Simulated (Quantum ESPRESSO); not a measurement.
## The valence band of H5C3 as photoemission sees it

Aim: the valence spectrum of H5C3 from He I to hard X-rays, and which orbitals make each feature.

Calculated with Quantum ESPRESSO 7.5; DFT, LDA, plane waves, ultrasoft GBRV pseudopotentials, scalar-relativistic, in the first sound run; inputs show where later runs differ.

## Step 1: Starting point

The cell holds 32 atoms: 12 C and 20 H. Cell: a = 6.338 Å, b = 6.397 Å, c = 7.498 Å, α = 79.3°, β = 70.9°, γ = 61.6°.

## Step 2: The base run: self-consistent run

First the self-consistent run; potential, DOS and bands follow from it in later steps.

scf.in reads:

```
&control
  calculation = 'scf'
  prefix = 'pes'
  outdir = './tmp'
  pseudo_dir = './pp'
  tprnfor = .true.
  tstress = .true.
/
&system
  ibrav = 0
  nat = 32
  ntyp = 2
  ecutwfc = 40.0
  ecutrho = 200.0
  occupations = 'smearing'
  nbnd = 74
  smearing = 'fd'
  degauss = 0.00367
/
&electrons
  conv_thr = 1.9e-07
  mixing_beta = 0.5
  electron_maxstep = 120
/
ATOMIC_SPECIES
C 12.0110 c_lda_v1.2.uspp.F.UPF
H 1.0080 h_lda_v1.4.uspp.F.UPF
CELL_PARAMETERS angstrom
 6.338450000 0.000000000 0.000000000
 3.038824015 5.628896065 0.000000000
 2.452150157 0.255178670 7.080709641
ATOMIC_POSITIONS crystal
C 0.571000000 0.585800000 0.753600000
C 0.429000000 0.414200000 0.246400000
C 0.489800000 0.834800000 0.798000000
C 0.510200000 0.165200000 0.202000000
C 0.687900000 0.914600000 0.684800000
C 0.312100000 0.085400000 0.315200000
C 0.931200000 0.763900000 0.736400000
C 0.068800000 0.236100000 0.263600000
C 0.992300000 0.505800000 0.759200000
C 0.007700000 0.494200000 0.240800000
C 0.830400000 0.425300000 0.765900000
C 0.169600000 0.574700000 0.234100000
H 0.557100000 0.576300000 0.611600000
H 0.442900000 0.423700000 0.388400000
H 0.442800000 0.516100000 0.851800000
H 0.557200000 0.483900000 0.148200000
H 0.311600000 0.956400000 0.770500000
H 0.688400000 0.043600000 0.229500000
H 0.459100000 0.849200000 0.951800000
H 0.540900000 0.150800000 0.048200000
H 0.720200000 0.898400000 0.531800000
H 0.279800000 0.101600000 0.468200000
H 0.623800000 0.105600000 0.701500000
H 0.376200000 0.894400000 0.298500000
H 0.088500000 0.787000000 0.626700000
H 0.911500000 0.213000000 0.373300000
H 0.928500000 0.824400000 0.868000000
H 0.071500000 0.175600000 0.132000000
H 0.183000000 0.377600000 0.771400000
H 0.817000000 0.622400000 0.228600000
H 0.893600000 0.234800000 0.780200000
H 0.106400000 0.765200000 0.219800000
K_POINTS automatic
6 6 4 0 0 0
```

The run is started by

```
$ OMP_NUM_THREADS=1 mpirun -n 4 pw.x -nk 4 -in scf.in > scf.out
```

What it wrote:

```text
Program PWSCF v.7.5 starts

     This program is part of the open-source Quantum ESPRESSO suite
     for quantum simulation of materials; please cite
         "P. Giannozzi et al., J. Phys.:Condens. Matter 21 395502 (2009);
         "P. Giannozzi et al., J. Phys.:Condens. Matter 29 465901 (2017);
         "P. Giannozzi et al., J. Chem. Phys. 152 154105 (2020);
          URL
     in publications or presentations arising from this work. More details at

     Parallel version (MPI & OpenMP), running on       4 processor cores
     Number of MPI processes:                 4
     Threads/MPI process:                     1

     MPI processes distributed on     1 nodes
     38717 MiB available memory on the printing compute node when the environment starts

     Current dimensions of program PWSCF are:
     Max number of different atomic species (ntypx) = 10
     Max number of k-points (npk) =  40000
     Max angular momentum in pseudopotentials (lmaxx) =  4
     Message from routine setup:
     using ibrav=0 with symmetry is DISCOURAGED, use correct ibrav instead

     K-points division:     npool     =       4
     Subspace diagonalization in iterative solution of the eigenvalue problem:
     a serial algorithm will be used

     G-vector sticks info
     --------------------
     sticks:   dense  smooth     PW     G-vecs:    dense   smooth      PW
     Sum        2021    1625    477                81369    58287    9171

     Using Slab Decomposition

     bravais-lattice index     =            0
     lattice parameter (alat)  =      11.9779  a.u.
     unit-cell volume          =    1704.8245 (a.u.)^3
     number of atoms/cell      =           32
     number of atomic types    =            2
     number of electrons       =        68.00
     number of Kohn-Sham states=           74
     kinetic-energy cutoff     =      40.0000  Ry
     charge density cutoff     =     200.0000  Ry
     scf convergence threshold =      1.9E-07
     mixing beta               =       0.5000
     number of iterations used =            8  plain     mixing
     Exchange-correlation=  SLA  PZ   NOGX NOGC
                           (   1   1   0   0   0   0   0)

     celldm(1)=  11.977935  celldm(2)=   0.000000  celldm(3)=   0.000000
     celldm(4)=   0.000000  celldm(5)=   0.000000  celldm(6)=   0.000000

     crystal axes: (cart. coord. in units of alat)
               a(1) = (   1.000000   0.000000   0.000000 )
               a(2) = (   0.479427   0.888056   0.000000 )
               a(3) = (   0.386869   0.040259   1.117104 )

     reciprocal axes: (cart. coord. in units 2 pi/alat)
               b(1) = (  1.000000 -0.539861 -0.326858 )
               b(2) = (  0.000000  1.126056 -0.040581 )
               b(3) = (  0.000000  0.000000  0.895172 )

     PseudoPot. # 1 for C  read from file:
     ./pp/c_lda_v1.2.uspp.F.UPF
     Pseudo is Ultrasoft + core correction, Zval =  4.0
     Generated by new atomic code, or converted to UPF format
     Using radial grid of  721 points,  4 beta functions with:
                l(1) =   0
                l(2) =   0
                l(3) =   1
                l(4) =   1
     Q(r) pseudized with  8 coefficients,  rinner =    1.100   1.100   1.100

     PseudoPot. # 2 for H  read from file:
     ./pp/h_lda_v1.4.uspp.F.UPF
     Pseudo is Ultrasoft, Zval =  1.0
     Generated by new atomic code, or converted to UPF format
     Using radial grid of  615 points,  2 beta functions with:
                l(1) =   0
                l(2) =   0
     Q(r) pseudized with  8 coefficients,  rinner =    0.700

     atomic species   valence    mass     pseudopotential
     C                 4.00    12.01100     C ( 1.00)
     H                 1.00     1.00800     H ( 1.00)

      2 Sym. Ops., with inversion, found

   Cartesian axes

     site n.     atom                  positions (alat units)
         1        C      tau(   1) = (   1.1433929   0.5505620   0.8418498  )
         2        C      tau(   2) = (   0.7229032   0.3777524   0.2752545  )
         3        C      tau(   3) = (   1.1987472   0.7734754   0.8914492  )
         4        C      tau(   4) = (   0.6675489   0.1548391   0.2256551  )
         5        C      tau(   5) = (   1.3913119   0.8397849   0.7649930  )
         6        C      tau(   6) = (   0.4749842   0.0885295   0.3521113  )
         7        C      tau(   7) = (   1.5823247   0.7080323   0.8226356  )
         8        C      tau(   8) = (   0.2839714   0.2202822   0.2944687  )
         9        C      tau(   9) = (   1.5285052   0.4797430   0.8481056  )
        10        C      tau(  10) = (   0.3377909   0.4485714   0.2689987  )
        11        C      tau(  11) = (   1.3306033   0.4085243   0.8555902  )
        12        C      tau(  12) = (   0.5356927   0.5197902   0.2615141  )
        13        H      tau(  13) = (   1.0700029   0.5364088   0.6832210  )
        14        H      tau(  14) = (   0.7962932   0.3919057   0.4338833  )
        15        H      tau(  15) = (   1.0197673   0.4926180   0.9515494  )
        16        H      tau(  16) = (   0.8465287   0.4356965   0.1655549  )
        17        H      tau(  17) = (   1.0682066   0.8803558   0.8607288  )
        18        H      tau(  18) = (   0.7980895   0.0479586   0.2563754  )
        19        H      tau(  19) = (   1.2344514   0.7924552   1.0632599  )
        20        H      tau(  20) = (   0.6318447   0.1358593   0.0538444  )
        21        H      tau(  21) = (   1.3566542   0.8192388   0.5940761  )
        22        H      tau(  22) = (   0.5096419   0.1090756   0.5230282  )
        23        H      tau(  23) = (   0.9458161   0.1220203   0.7836487  )
        24        H      tau(  24) = (   0.9204799   0.8062942   0.3334556  )
        25        H      tau(  25) = (   0.7082599   0.7241300   0.7000893  )
        26        H      tau(  26) = (   1.1580362   0.2041845   0.4170150  )
        27        H      tau(  27) = (   1.6595420   0.7670577   0.9696465  )
        28        H      tau(  28) = (   0.2067541   0.1612567   0.1474578  )
        29        H      tau(  29) = (   0.6624624   0.3663855   0.8617342  )
        30        H      tau(  30) = (   1.2038336   0.5619290   0.2553700  )
        31        H      tau(  31) = (   1.3080047   0.2399254   0.8715648  )
        32        H      tau(  32) = (   0.5582914   0.6883890   0.2455395  )

     number of k points=    76  Fermi-Dirac smearing, width (Ry)=  0.0037
                       cart. coord. in units 2pi/alat
        k(    1) = (   0.0000000   0.0000000   0.0000000), wk =   0.0138889
[...]
k = 0.1667-0.2777-0.0477 (  7274 PWs)   bands (ev):

[...]
k = 0.1667-0.2777 0.1761 (  7280 PWs)   bands (ev):

[...]
k = 0.1667-0.2777-0.4953 (  7262 PWs)   bands (ev):

[...]
k = 0.1667-0.2777-0.2715 (  7265 PWs)   bands (ev):

[...]
k = 0.3333-0.1800-0.1090 (  7268 PWs)   bands (ev):

[...]
k = 0.3333-0.1800 0.1148 (  7287 PWs)   bands (ev):

[...]
k = 0.3333-0.1800-0.5565 (  7291 PWs)   bands (ev):

[...]
k = 0.3333-0.1800-0.3327 (  7285 PWs)   bands (ev):

[...]
k = 0.3333 0.0077-0.1157 (  7279 PWs)   bands (ev):

[...]
k = 0.3333 0.0077 0.1081 (  7290 PWs)   bands (ev):

[...]
k = 0.3333 0.0077-0.5633 (  7304 PWs)   bands (ev):

[...]
k = 0.3333 0.0077-0.3395 (  7289 PWs)   bands (ev):

[...]
k = 0.3333 0.1954-0.1225 (  7291 PWs)   bands (ev):

[...]
k = 0.3333 0.1954 0.1013 (  7287 PWs)   bands (ev):

[...]
k = 0.3333 0.1954-0.5701 (  7309 PWs)   bands (ev):

[...]
k = 0.3333 0.1954-0.3463 (  7285 PWs)   bands (ev):

[...]
k = 0.3333-0.7430-0.0887 (  7296 PWs)   bands (ev):

[...]
k = 0.3333-0.7430 0.1351 (  7283 PWs)   bands (ev):

[...]
k = 0.3333-0.7430-0.5362 (  7292 PWs)   bands (ev):

[...]
k = 0.3333-0.7430-0.3125 (  7304 PWs)   bands (ev):

[...]
k = 0.3333-0.5553-0.0954 (  7286 PWs)   bands (ev):

[...]
k = 0.3333-0.5553 0.1284 (  7279 PWs)   bands (ev):

[...]
k = 0.3333-0.5553-0.5430 (  7289 PWs)   bands (ev):

[...]
k = 0.3333-0.5553-0.3192 (  7301 PWs)   bands (ev):

[...]
k = 0.3333-0.3676-0.1022 (  7268 PWs)   bands (ev):

[...]
k = 0.3333-0.3676 0.1216 (  7291 PWs)   bands (ev):

[...]
k = 0.3333-0.3676-0.5498 (  7282 PWs)   bands (ev):

[...]
k = 0.3333-0.3676-0.3260 (  7261 PWs)   bands (ev):

[...]
k =-0.5000 0.2699 0.1634 (  7280 PWs)   bands (ev):

[...]
k =-0.5000 0.2699 0.3872 (  7281 PWs)   bands (ev):

[...]
k =-0.5000 0.2699-0.2842 (  7298 PWs)   bands (ev):

[...]
k =-0.5000 0.4576 0.1567 (  7287 PWs)   bands (ev):

[...]
k =-0.5000 0.4576 0.3805 (  7281 PWs)   bands (ev):

[...]
k =-0.5000 0.4576-0.2909 (  7287 PWs)   bands (ev):

[...]
k =-0.5000 0.4576-0.0671 (  7287 PWs)   bands (ev):

[...]
14.5716  14.7288

          k =-0.5000 0.6453 0.1499 (  7289 PWs)   bands (ev):

[...]
14.8682  14.9587

          k =-0.5000 0.6453 0.3737 (  7291 PWs)   bands (ev):

[...]
14.7063  14.7227

          k =-0.5000 0.6453-0.2977 (  7305 PWs)   bands (ev):

[...]
14.6434  14.7206

          k =-0.5000 0.6453-0.0739 (  7290 PWs)   bands (ev):

[...]
14.5866  14.7725

          k =-0.5000-0.2931 0.1837 (  7298 PWs)   bands (ev):

[...]
14.7960  14.9762

          k =-0.5000-0.2931 0.4075 (  7297 PWs)   bands (ev):

[...]
14.8500  14.9064

          k =-0.5000-0.2931-0.2639 (  7312 PWs)   bands (ev):

[...]
-8.8949  -8.7583  -6.7941  -6.6553  -6.5170  -6.4532  -5.2087  -5.0099
    -4.9282  -4.8306  -4.4526  -4.3668  -4.0299  -3.9109  -3.6900  -3.6147
    -3.5032  -3.1918  -2.2755  -2.1329  -1.9851  -1.8310  -1.5497  -1.4828
    -0.2455  -0.1811   4.8327   5.0088   5.4612   5.7707   6.3081   6.5226
     6.9488   7.1613   7.7521   8.1556   8.2371   8.2970   8.7104   8.7519
     9.2491   9.4808   9.5194   9.8727   9.9502  10.2875  10.6597  10.7393
    10.9546  11.8215  11.9973  12.1433  12.2790  12.3245  12.5650  12.7071
    12.9924  13.1123  13.4815  13.5511  13.6705  13.9266  14.4474  14.4905
    14.7609  14.9757

     the Fermi energy is     2.2288 ev

!    total energy              =    -161.42143908 Ry
     estimated scf accuracy    <       0.00000007 Ry
     smearing contrib. (-TS)   =       0.00000000 Ry
     internal energy E=F+TS    =    -161.42143908 Ry

     The total energy is F=E-TS. E is the sum of the following terms:
     one-electron contribution =    -111.41181960 Ry
     hartree contribution      =      77.02490516 Ry
     xc contribution           =     -57.07449877 Ry
     ewald contribution        =     -69.96002587 Ry

     convergence has been achieved in   8 iterations

     Forces acting on atoms (cartesian axes, Ry/au):

     atom    1 type  1   force =    -0.00361918   -0.03069005    0.01243097
     atom    2 type  1   force =     0.00361918    0.03069005   -0.01243097
     atom    3 type  1   force =     0.03474551    0.01294788    0.00551182
     atom    4 type  1   force =    -0.03474551   -0.01294788   -0.00551182
     atom    5 type  1   force =     0.00019391   -0.00059330   -0.00168929
     atom    6 type  1   force =    -0.00019391    0.00059330    0.00168929
     atom    7 type  1   force =     0.00600463   -0.00906933   -0.00646808
     atom    8 type  1   force =    -0.00600463    0.00906933    0.00646808
     atom    9 type  1   force =     0.01006888    0.00593589    0.00382240
     atom   10 type  1   force =    -0.01006888   -0.00593589   -0.00382240
     atom   11 type  1   force =     0.01202028    0.02758525   -0.00774285
     atom   12 type  1   force =    -0.01202028   -0.02758525    0.00774285
     atom   13 type  2   force =    -0.00028932    0.00253596   -0.00665643
     atom   14 type  2   force =     0.00028932   -0.00253596    0.00665643
     atom   15 type  2   force =    -0.00403158   -0.00075021    0.00389278
     atom   16 type  2   force =     0.00403158    0.00075021   -0.00389278
[...]
atom   25 type  2   force =    -0.00515444    0.00001522    0.00215087
     atom   26 type  2   force =     0.00515444   -0.00001522   -0.00215087
     atom   27 type  2   force =    -0.00357452   -0.00173988    0.00079101
     atom   28 type  2   force =     0.00357452    0.00173988   -0.00079101
     atom   29 type  2   force =    -0.01133676    0.00939960    0.00021808
     atom   30 type  2   force =     0.01133676   -0.00939960   -0.00021808
     atom   31 type  2   force =    -0.01152837   -0.02650034    0.00146601
     atom   32 type  2   force =     0.01152837    0.02650034   -0.00146601

     Total force =     0.109680     Total SCF correction =     0.000293

     Computing stress (Cartesian axis) and pressure

          total   stress  (Ry/bohr**3)                   (kbar)     P=       -6.94
  -0.00007332   0.00003598   0.00001112          -10.79        5.29        1.64
   0.00003598   0.00001524  -0.00000660            5.29        2.24       -0.97
   0.00001112  -0.00000660  -0.00008347            1.64       -0.97      -12.28

     XML data file, charge density, pseudopotentials, collected wavefunctions

     Called by init_run:

     Called by electrons:

     Called by c_bands:

     Called by *egterg:

     Called by h_psi:
                                        0.00s GPU  (     838 calls)

     General routines

     Parallel routines

=------------------------------------------------------------------------------=
   JOB DONE.
=------------------------------------------------------------------------------=
```

Run time: 3.8 min. Hardware: 4 MPI ranks of Arm Neoverse V1, shared host.

Numbers from this step:

- free energy: -2196.2506 eV
- Fermi energy: 2.229 eV
- pressure: -0.6940 GPa
- gap on the k-mesh: 4.290 eV

At this level the gap is 4.29 eV on the k-mesh of the self-consistent run, which can miss the band edges.

(Continued in part 2 of 15.)

[Logs are printed without paths, hosts, clocks, repeated set-up lines and the standing remarks that a program may print on its own settings, such as how far it seeks lower states.]

[Hosts, paths, dates, database ids (printed as entryN), source tags and the programs' standing remarks are cut or masked in the printed files.]

[Maps of the electrostatic potential energy from the unnamed code leave out the sawtooth potential of an applied field or a dipole correction, so their vacuum need not be flat; work functions include it.]

[Peak lists hold at most the 14 tallest peaks of each spectrum; further lines can be left out.]
